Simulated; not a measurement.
# Calculated records

### Cr2C(OH)2 MXene monolayer in a perpendicular field

The cell holds 7 atoms: 2 H, 2 O, 2 Cr and 1 C. Cell: a = 3.054 Å, b = 3.054 Å, c = 24.524 Å, α = 90.0°, β = 90.0°, γ = 120.0°. Vacuum lies along c.

```
method                                     : plane-wave DFT, PBEsol+U-D3(BJ), built-in PAW (and 1 further level or step)
program                                    : unnamed code
settings of one run                        : cutoff 420 eV, 18×18×1 k-mesh, smearing width 0.02585 eV, collinear spin, 1 layers, stack Cr2C(OH)2 MXene monolayer, Hubbard terms Cr d U_eff 3 eV, starting moments 0 -0.01 2.63 -0.3 2.63 -0.01 0 μB
cost                                       : 8 runs, 10 min in all on 4 threads of AMD EPYC 7R43, shared host (the runs of this entry)
notes                                      : In doubt: warnings of the run leave room for a lower electronic state, so energies may not be the lowest and differences between runs may mislead. The run is spin-polarised, with a total moment of 6.00 μB a cell (absolute 6.73). The program’s warnings: filled band counts differ across k points, other magnetic order and stability check not made. The program flags that a lower electronic or magnetic state may exist in some of these runs, so differences between them are in doubt. The MXene’s terminations sit over the metal atoms of its far layer; the site over carbon or nitrogen, which some compounds prefer, was not run.
gap without field                          : none
work function, upper face                  : 1.55 eV
equivalent conductor thickness, atoms held : 12.1 Å
```

The induced dipole equals that of a perfect conductor 12.11 Å thick, while the outer atoms lie 6.52 Å apart. There is no gap over 0.03 eV, with or without the field.

[Logs are printed without paths, hosts, clocks, repeated set-up lines and the standing remarks that a program may print on its own settings, such as how far it seeks lower states.]

[Hosts, paths, dates, database ids (printed as entryN), source tags and the programs' standing remarks are cut or masked in the printed files.]

[Maps of the electrostatic potential energy from the program leave out the sawtooth potential of an applied field or a dipole correction, so their vacuum need not be flat; planar profiles and work functions include it.]
